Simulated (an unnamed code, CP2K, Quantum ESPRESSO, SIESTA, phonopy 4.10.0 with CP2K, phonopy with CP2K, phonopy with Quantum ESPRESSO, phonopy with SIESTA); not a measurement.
# RbZnBr3 (Pm-3m): frozen phonons in the unit cell, part 3 of 3

Is this structure of RbZnBr3 (Pm-3m) stable at the zone centre, and do the programs agree?

Quantum ESPRESSO 7.5; DFT PBE, scalar-relativistic, plane waves, JTH PAW pseudopotentials (first level; the others are named where they enter).

So far, highest optical zone-centre mode (no LO-TO term) (cm⁻¹): step 5 (from forces to phonons, Quantum ESPRESSO PBE (own cell)) 116; step 7 (force constants by phonopy, SIESTA PBE DZP) 119; step 10 (from forces to phonons, SIESTA PBE TZP) 137.

The structure was built from a prototype and need not be the compound's stable phase.

### Step 13. Force constants by phonopy, CP2K GFN1-xTB

Level of this step: GFN1-xTB tight binding, periodic (phonopy 4.10.0 with CP2K).

phonons.py

```python
import numpy as np
import phonopy

ph = phonopy.load('phonopy_disp.yaml', produce_fc=False, is_nac=False)
f = np.load('forces.npy')
ph.forces = f - f.mean(axis=1, keepdims=True)
ph.produce_force_constants()
ph.symmetrize_force_constants()
ph.run_qpoints([[0, 0, 0]])
print('THz', np.round(ph.qpoints.frequencies[0], 3))
ph.set_irreps([0, 0, 0], degeneracy_tolerance=0.05)
ph.show_irreps()
```

On the command line:

```console
> python phonons.py
```

Output:

```text
THz [-0.     0.     0.     0.513  0.513  0.513  1.415  1.415  1.415  1.619
  1.619  1.619  3.513  3.513  3.513]

-------------------------------
  Irreducible representations
-------------------------------
q-point: [0. 0. 0.]
Point group: m-3m
Point group at q-point: m-3m

Original rotation matrices:

     1         2         3         4         5         6
 --------  --------  --------  --------  --------  --------
  1  0  0  -1  0  0   0 -1  0   0  1  0  -1  0  0   1  0  0
  0  1  0   0 -1  0   1  0  0  -1  0  0   0 -1  0   0  1  0
  0  0  1   0  0 -1   0  0  1   0  0 -1   0  0  1   0  0 -1

     7         8         9        10        11        12
 --------  --------  --------  --------  --------  --------
[...]
13        14        15        16        17        18
 --------  --------  --------  --------  --------  --------
[...]
37        38        39        40        41        42
[...]
43        44        45        46        47        48
[...]
Transformation matrix:

 1.000  0.000  0.000
 0.000  1.000  0.000
[...]
C2        sgd       C3        S6        C4        S4
[...]
C3        S6        C2        sgd       C3        S6
[...]
C4        S4        C3        S6        C4        S4
[...]
C3        S6        C2        sgd       C3        S6
 --------  --------  --------  --------  --------  --------
[...]
C2        sgd       C3        S6        C4        S4
 --------  --------  --------  --------  --------  --------
[...]
0  0 -1   0  0  1   0  0 -1   0  0  1   0  0 -1   0  0  1
  0 -1  0   0  1  0  -1  0  0   1  0  0   0  1  0   0 -1  0

Character table:

  1 (  -0.000): T1u
    ( 3,   0.0) ( 3, 180.0) ( 1,   0.0) ( 1, 180.0) ( 1, 180.0) ( 1,   0.0)
    ( 1,   0.0) ( 1, 180.0) ( 1, 180.0) ( 1,   0.0) ( 1, 180.0) ( 1,   0.0)
    ( 1, 180.0) ( 1,   0.0) ( 1, 180.0) ( 1,   0.0) ( 0,   0.0) ( 0,   0.0)
[...]
4 (   0.513): T1u
[...]
7 (   1.415): T1u
[...]
10 (   1.619): T2u
[...]
13 (   3.513): T1u
[...]
( 0,   0.0) ( 0,   0.0) ( 1, 180.0) ( 1,   0.0) ( 0,   0.0) ( 0,   0.0)
    ( 1, 180.0) ( 1,   0.0) ( 0,   0.0) ( 0,   0.0) ( 1,   0.0) ( 1, 180.0)
```

Worked out from the results:

| Item | Value |
| --- | --- |
| highest optical zone-centre mode (no LO-TO term) | 117.2 cm⁻¹ |
| lowest optical zone-centre mode | 17.12 cm⁻¹ |

No LO-TO term; unit eigenvectors of the mass-weighted matrix. Modes at Γ, with each element's share of the kinetic energy:

| mode | frequency (cm⁻¹) | symmetry | Rb % | Zn % | Br % |
| --- | --- | --- | --- | --- | --- |
| 1 | 0.0 | T1u | 22 | 17 | 61 |
| 2 | 0.0 | T1u | 22 | 17 | 61 |
| 3 | 0.0 | T1u | 22 | 17 | 61 |
| 4 | 17.1 | T1u | 6 | 75 | 19 |
| 5 | 17.1 | T1u | 6 | 75 | 19 |
| 6 | 17.1 | T1u | 6 | 75 | 19 |
| 7 | 47.2 | T1u | 72 | 0 | 28 |
| 8 | 47.2 | T1u | 72 | 0 | 28 |
| 9 | 47.2 | T1u | 72 | 0 | 28 |
| 10 | 54.0 | T2u | 0 | 0 | 100 |
| 11 | 54.0 | T2u | 0 | 0 | 100 |
| 12 | 54.0 | T2u | 0 | 0 | 100 |
| 13 | 117.2 | T1u | 1 | 8 | 92 |
| 14 | 117.2 | T1u | 1 | 8 | 92 |
| 15 | 117.2 | T1u | 1 | 8 | 92 |

Displacements in mode 6 (17.1 cm⁻¹), the largest set to 1:
```
Rb1 -0.03  0.24 -0.24
Zn2  0.12 -1.00  1.00
Br3 -0.04  0.32  0.07
Br4 -0.04 -0.07 -0.32
Br5  0.01  0.32 -0.32
```

Displacements in mode 15 (117.2 cm⁻¹), the largest set to 1:
```
Rb1  0.00  0.10  0.04
Zn2  0.00 -0.37 -0.14
Br3  0.00 -0.40  0.39
Br4  0.00  1.00 -0.16
Br5  0.00 -0.40 -0.16
```

The highest optical mode goes from 115.5 cm⁻¹ in the first level to 117.2 cm⁻¹ in the same cell, which was relaxed with PBE and not with GFN1-xTB. The imaginary modes of the first level are gone.

### Step 14. Side by side: Quantum ESPRESSO PBE JTH PAW 50 (own cell) and CP2K GFN1-xTB

Modes are paired by rank here, not by symmetry.

Worked out from the results:

```yaml
root_mean_square_difference: 21.87 cm⁻¹
largest_difference: 43.46 cm⁻¹
```

Mode numbers are those of the first run; the acoustic modes at Γ are left out. Frequencies side by side, by row:

| q (reciprocal lattice) | mode | Quantum ESPRESSO PBE JTH PAW 50 (own cell) (cm⁻¹) | CP2K GFN1-xTB (cm⁻¹) |
| --- | --- | --- | --- |
| 0 0 0 | 1 | -26.34 | 17.12 |
| 0 0 0 | 2 | -26.34 | 17.12 |
| 0 0 0 | 3 | -26.34 | 17.12 |
| 0 0 0 | 7 | 50.43 | 47.2 |
| 0 0 0 | 8 | 50.43 | 47.2 |
| 0 0 0 | 9 | 50.43 | 47.2 |
| 0 0 0 | 10 | 50.55 | 54 |
| 0 0 0 | 11 | 50.55 | 54 |
| 0 0 0 | 12 | 50.55 | 54 |
| 0 0 0 | 13 | 115.5 | 117.2 |
| 0 0 0 | 14 | 115.5 | 117.2 |
| 0 0 0 | 15 | 115.5 | 117.2 |

The largest difference on the solved modes is 43.5 cm⁻¹, 38 % of the first level's highest frequency, between 26i and 17 cm⁻¹ as paired by rank.

### Step 15. The ladder

Results are set side by side.

Optical modes at the zone centre, no LO-TO term. Levels:

| level | volume (Å³/atom) | highest (cm⁻¹) | median (cm⁻¹) | lowest optical (cm⁻¹) | imaginary modes |
| --- | --- | --- | --- | --- | --- |
| Quantum ESPRESSO PBE JTH PAW 50 (own cell) | 30.17 | 115.5 | 50.5 | -26.3 | 3 |
| SIESTA PBE DZP | 30.17 | 119.2 | 60.8 | -28.8 | 3 |
| SIESTA PBE TZP | 30.17 | 136.8 | 59.6 | 23.7 | 0 |
| CP2K GFN1-xTB | 30.17 | 117.2 | 50.6 | 17.1 | 0 |

The highest mode spans 115.5 to 136.8 cm⁻¹ over the rows.

### Step 16. Summary of results

| Quantity | Value |
| --- | --- |
| space group after relaxation | Pm-3m |
| highest and lowest optical mode, Quantum ESPRESSO PBE JTH PAW 50 (own cell) | 116 and -26 cm⁻¹ |
| highest and lowest optical mode, SIESTA PBE DZP | 119 and -29 cm⁻¹ |
| highest and lowest optical mode, SIESTA PBE TZP | 137 and 24 cm⁻¹ |
| highest and lowest optical mode, CP2K GFN1-xTB | 117 and 17 cm⁻¹ |
| highest optical zone-centre mode (no LO-TO term) (first level) | 115.5 cm⁻¹ |

With Quantum ESPRESSO PBE the optical modes of RbZnBr3 at the zone centre run from 26i to 116 cm⁻¹, so the structure is a saddle point at this level. Without the LO-TO term the highest polar mode is the transverse one. In the first level's cell, SIESTA PBE DZP misses Quantum ESPRESSO PBE JTH PAW 50 by 7.6 %, and SIESTA PBE TZP, the farthest, misses it by 24 % of its highest frequency (root mean square). Of the further levels SIESTA PBE TZP and CP2K GFN1-xTB stand closest, 11 % apart by the same measure, nearer to each other than either is to the first. Imaginary modes count as negative numbers here; near zero a small change of the force constants moves a frequency far, so these shares overstate differences in soft modes and another measure could rank the levels otherwise. Where modes are paired by rank, a crossing of modes can hide larger changes than these shares show. Only Quantum ESPRESSO PBE JTH PAW 50 (own cell) and SIESTA PBE DZP have imaginary modes at the zone centre. No LO-TO term was added to the displaced-cell results, so polar modes near Γ lack their splitting. Fitted and semiempirical models are trusted only near the systems that they were fitted to. These are harmonic frequencies at zero temperature: anharmonic shifts and linewidths and thermal expansion are left out. The structure is a hypothetical one, built on a prototype. The electrons are smeared by 0.0999611 and 0.1 eV in the forces, which acts like an electron temperature; in a metal or semimetal, modes can move by several per cent with it and with the k mesh.

Wall times in the study that this comes from, which may hold more runs than are used here (RbZnBr3, 5 atoms), all on 4 threads of Arm Neoverse V2, shared host:

| program | run | level | k-mesh | cutoff | basis | supercell | wall time |
| --- | --- | --- | --- | --- | --- | --- | --- |
| unnamed code | SCF | PBE | 4×4×4 | 420 eV | – | – | 0.83 s |

[Host names and launcher messages were left out of these logs when they were recorded.]

[Logs are printed without paths, hosts, clocks, repeated set-up lines and the standing remarks that a program may print on its own settings, such as how far it seeks lower states.]

[Hosts, paths, dates, database ids (printed as entryN), source tags and the programs' standing remarks are cut or masked in the printed files.]
